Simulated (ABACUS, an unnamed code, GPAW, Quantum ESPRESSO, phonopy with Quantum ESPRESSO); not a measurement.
# TaTl (Pm-3m): zone-centre modes from displaced atoms, part 2 of 2

Is this structure of TaTl (Pm-3m) stable at the zone centre?

Quantum ESPRESSO 7.5; DFT LDA, plane waves, GBRV ultrasoft pseudopotentials (first level; the others are named where they enter).

So far. Step 2 (A first look): No gap opens on this mesh, so smearing is kept; the start stands at -17 GPa. Step 5 (From forces to phonons, Quantum ESPRESSO LDA (own cell)): The lowest optical mode at Γ lies at 154 cm⁻¹.

The structure was built from a prototype and need not be the compound's stable phase.

### 6. The level's own cell, ABACUS LDA

A level has its own equilibrium cell, which is sought here; levels that aren't relaxed below take the first one's cell. Plane waves with PseudoDojo NC potentials: the basis doesn't move with the atoms and converges with the cutoff.

This step: DFT LDA, scalar-relativistic, plane waves, PseudoDojo norm-conserving pseudopotentials (ABACUS 3.10.1).

relax.py reads:

```python
import os
import numpy as np
from ase.io import read, write
import re
import subprocess
from ase.calculators.calculator import Calculator, all_changes
from ase.data import atomic_masses, atomic_numbers
from ase.units import Bohr, GPa
from ase.constraints import FixSymmetry
from ase.optimize import BFGS
from ase.filters import FrechetCellFilter

INPUT = """INPUT_PARAMETERS
calculation scf
basis_type pw
dft_functional lda
ecutwfc 65.0
pseudo_dir ../pseudo
smearing_method fd
smearing_sigma 0.00735
scf_thr 1e-10
scf_nmax 200
mixing_type broyden
mixing_beta 0.5
symmetry 1
cal_force 1
cal_stress 1
"""
KPT = "K_POINTS\n0\nGamma\n12 12 12 0 0 0\n"


class Abacus(Calculator):
    implemented_properties = ['energy', 'free_energy', 'forces', 'stress']

    def calculate(self, atoms=None, properties=None, system_changes=all_changes):
        super().calculate(atoms, properties, system_changes)
        a, d = self.atoms, self.directory
        elements = list(dict.fromkeys(a.symbols))
        stru = 'ATOMIC_SPECIES\n' + ''.join(f'{e} {atomic_masses[atomic_numbers[e]]:.4f} {e}.upf\n' for e in elements)
        stru += f'\nLATTICE_CONSTANT\n{1 / Bohr:.10f}\n\nLATTICE_VECTORS\n' + ''.join('%.10f %.10f %.10f\n' % tuple(v) for v in a.cell)
        stru += '\nATOMIC_POSITIONS\nDirect\n'
        for e in elements:
            x = a.get_scaled_positions(wrap=False)[a.symbols == e]
            stru += f'\n{e}\n0.0\n{len(x)}\n' + ''.join('%.10f %.10f %.10f 1 1 1\n' % tuple(v) for v in x)
        os.makedirs(d, exist_ok=True)
        for name, text in (('INPUT', INPUT), ('KPT', KPT), ('STRU', stru)):
            open(f'{d}/{name}', 'w').write(text)
        subprocess.run('abacus > abacus.out', shell=True, cwd=d, check=True)
        log = open(f'{d}/OUT.ABACUS/running_scf.log').read()
        if 'convergence has not been achieved' in log:
            raise RuntimeError('SCF not converged')
        rows = lambda head, n, k: np.array([l.split()[-3:] for l in log.split(head)[-1].split('\n') if len(l.split()) == k and re.search(r'\d\.\d', l)][:n], float)
        self.results['energy'] = self.results['free_energy'] = float(re.findall(r'!FINAL_ETOT_IS\s+(\S+)', log)[-1])
        self.results['forces'] = rows('TOTAL-FORCE (eV/Angstrom)', len(a), 4)
        if 'TOTAL-STRESS' in log:
            self.results['stress'] = -rows('TOTAL-STRESS (KBAR)', 3, 3).flat[[0, 4, 8, 5, 2, 1]] * 0.1 * GPa


def calculator(label):
    return Abacus(directory=label)

atoms = read('POSCAR')
atoms.set_constraint(FixSymmetry(atoms, symprec=1e-3))
atoms.calc = calculator('relax')
opt = BFGS(FrechetCellFilter(atoms), trajectory='relax.traj')
if not opt.run(fmax=0.002, steps=80):
    raise RuntimeError('relaxation not converged')
print('cell', atoms.cell.cellpar().round(4), 'volume per atom', round(atoms.get_volume() / len(atoms), 4))
```

POSCAR reads:

```
Ta Tl
 1.0000000000000000
     3.3616728999999999    0.0000000000000000    0.0000000000000000
     0.0000000000000000    3.3616728999999999    0.0000000000000000
     0.0000000000000000    0.0000000000000000    3.3616728999999999
 Ta  Tl 
   1   1
Direct
  0.0000000000000000  0.0000000000000000  0.0000000000000000
  0.5000000000000000  0.5000000000000000  0.5000000000000000
```

Run with:

```bash
> OMP_NUM_THREADS=2 python relax.py
```

The program printed:

```text
Info: Local MPI proc number: 1,OpenMP thread number: 2,Total thread number: 2,Local thread limit: 96
Info: Local MPI proc number: 1,OpenMP thread number: 2,Total thread number: 2,Local thread limit: 96
```

The run was cut off at its time limit.

The time allotted to this level ran out, so this level gives no phonons.

### 7. Forces on displaced atoms, GPAW LDA dzp

Atomic orbitals (dzp) on a grid make a smaller and less complete basis than plane waves.

This step: DFT LDA, scalar-relativistic, numerical atomic orbitals (dzp), GPAW PAW setups (GPAW 26.7.0).

forces.py reads:

```python
import os
import numpy as np
from ase.io import read, write
from gpaw import GPAW, FermiDirac
from glob import glob
from ase.parallel import parprint, world

def calculator(label):
    return GPAW(mode='lcao', basis='dzp', h=0.14, xc='LDA', kpts={'size': (12, 12, 12), 'gamma': True},
                occupations=FermiDirac(0.1), convergence={'density': 1e-7}, maxiter=200, txt=label + '.txt')

forces = []
for name in sorted(glob('POSCAR-*')):
    atoms = read(name, format='vasp')
    atoms.calc = calculator(name.replace('POSCAR', 'disp'))
    forces.append(atoms.get_forces())
    parprint(name, 'energy', round(atoms.get_potential_energy(), 6), 'eV  largest force', round(float(abs(forces[-1]).max()), 5), 'eV/A', flush=True)
if world.rank == 0:
    np.save('forces.npy', np.array(forces))
```

POSCAR is that of step 6.

displace.py reads:

```python
import phonopy
from phonopy.interface.calculator import read_crystal_structure, write_supercells_with_displacements

cell, info = read_crystal_structure('POSCAR', interface_mode='vasp')
ph = phonopy.Phonopy(cell, supercell_matrix=[1, 1, 1], primitive_matrix='P')
ph.generate_displacements(distance=0.02)
write_supercells_with_displacements('vasp', ph.supercell, ph.supercells_with_displacements)
ph.save('phonopy_disp.yaml')
print(len(ph.supercells_with_displacements), 'displaced supercells of', len(ph.supercell), 'atoms')
```

Run with:

```bash
> python displace.py
> mpirun -n 2 gpaw python forces.py
```

The program printed:

```text

```

The run was cut off at its time limit.

The time allotted to this level ran out, so this level gives no phonons.

### 8. Outcome

```json
{
 "space group after relaxation": "Pm-3m",
 "highest optical zone-centre mode (no LO-TO term) (first level)": "154.5 cm⁻¹"
}
```

What this shows: With Quantum ESPRESSO LDA the optical modes of TaTl at the zone centre lie at 154 cm⁻¹, so it is stable at Γ. No phonons were obtained from ABACUS LDA and GPAW LDA dzp. These are harmonic frequencies at zero temperature: anharmonic shifts and linewidths and thermal expansion are left out. Spin-orbit coupling is left out, which can matter for the heavy elements here. In a metal the frequencies hang on the k mesh and the smearing, most of all near Kohn anomalies. The unnamed code's run uses PAW files made for PBE under another functional. The structure is a hypothetical one, built on a prototype.

[Host names and launcher messages were left out of these logs when they were recorded.]

[Logs are printed without paths, hosts, clocks, repeated set-up lines and the standing remarks that a program may print on its own settings, such as how far it seeks lower states.]

[Hosts, paths, dates, database ids (printed as entryN), source tags and the programs' standing remarks are cut or masked in the printed files.]
